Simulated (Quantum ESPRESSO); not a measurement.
Entries from a set of simulations; values are calculated unless marked as measured. Some values are withheld and marked by numbers in brackets.

### ZrSi3 (Pm-3m): zone-centre phonons

It takes space group Pm-3m (No. 221, cubic). Conventional cell: a = 3.993 Å, b = 3.993 Å, c = 3.993 Å, α = 90.00°, β = 90.00°, γ = 90.00°. Nearest to Zr lie 12 Si at 2.82 Å. Nearest to Si lie 4 Zr at 2.82 Å and 8 Si at 2.82 Å. Farther neighbours are not listed.

```xyz
4
Lattice="3.9928 0.0000 0.0000 0.0000 3.9928 0.0000 0.0000 0.0000 3.9928" Properties=species:S:1:pos:R:3 pbc="T T T"
Zr    0.0000    0.0000    0.0000
Si    0.0000    1.9964    1.9964
Si    1.9964    0.0000    1.9964
Si    1.9964    1.9964    0.0000
```

```
method                                                                 : DFT PBE, scalar-relativistic, plane waves, SPMS norm-conserving pseudopotentials
program                                                                : Quantum ESPRESSO 7.5
settings of one run                                                    : cutoff 60 Ry, 10×10×10 k-mesh, Marzari-Vanderbilt occupations, smearing width 0.02 Ry, response threshold 1.00e-18, q point (0, 0, 0)
notes                                                                  : The structure was built from a prototype and need not be the compound’s stable phase. These are harmonic frequencies at zero temperature: anharmonic shifts and linewidths and thermal expansion are left out. In a metal the frequencies hang on the k mesh and the smearing, most of all near Kohn anomalies.
space group after relaxation                                           : Pm-3m
volume per atom                                                        : 15.9 Å³
highest optical zone-centre mode (no LO-TO term)                       : 263.5 cm⁻¹
lowest optical zone-centre mode                                        : [1]
imaginary optical modes at the zone centre (no q mesh in this session) : yes
```

Fill in the bracketed values.

[1] lowest optical zone-centre mode (ZrSi3): -111.3 cm⁻¹. At the PBE level the optical modes of ZrSi3 (Pm-3m) at the zone centre run from 111i to 264 cm⁻¹, so the structure is a saddle point, with 3 modes beyond 10i cm⁻¹ there.

Measured cost of this study's runs, whether or not they are used above (PBE, ZrSi3, 4 atoms), on shared hosts:

| program | run | k-mesh | cutoff | hardware | runs | wall time |
| --- | --- | --- | --- | --- | --- | --- |
| Quantum ESPRESSO's pw.x | SCF | 4×4×4 | 60 Ry | 4 MPI ranks of Arm Neoverse V1 | 1 | 3.5 s |
| Quantum ESPRESSO's pw.x | cell relaxation | 10×10×10 | 72 Ry | 4 MPI ranks of Arm Neoverse V1 | 1 | 2 min |
| Quantum ESPRESSO's pw.x | SCF | 10×10×10 | 60 Ry | 4 MPI ranks of Arm Neoverse V1 | 3 | 18 s to 2 min each |
| Quantum ESPRESSO's ph.x | phonons by linear response | 10×10×10 | 60 Ry | 4 MPI ranks of Arm Neoverse V1 | 1 | 7.3 min |
| Quantum ESPRESSO's dynmat.x | zone-centre modes, IR and Raman | 10×10×10 | 60 Ry | 1 thread of Arm Neoverse V1 | 2 | 0.45 s each |
| Quantum ESPRESSO's dynmat.x | zone-centre modes, IR and Raman (altered settings) | 10×10×10 | 60 Ry | 1 thread of Arm Neoverse V1 | 1 | 0.45 s |

Each time is that of one step. Some steps read the files of earlier runs, which need not all be listed here.

[Host names and launcher messages were left out of these logs when they were recorded.]

[Logs are printed without paths, hosts, clocks, repeated set-up lines and the standing remarks that a program may print on its own settings, such as how far it seeks lower states.]

[Hosts, paths, dates, database ids (printed as entryN), source tags and the programs' standing remarks are cut or masked in the printed files.]
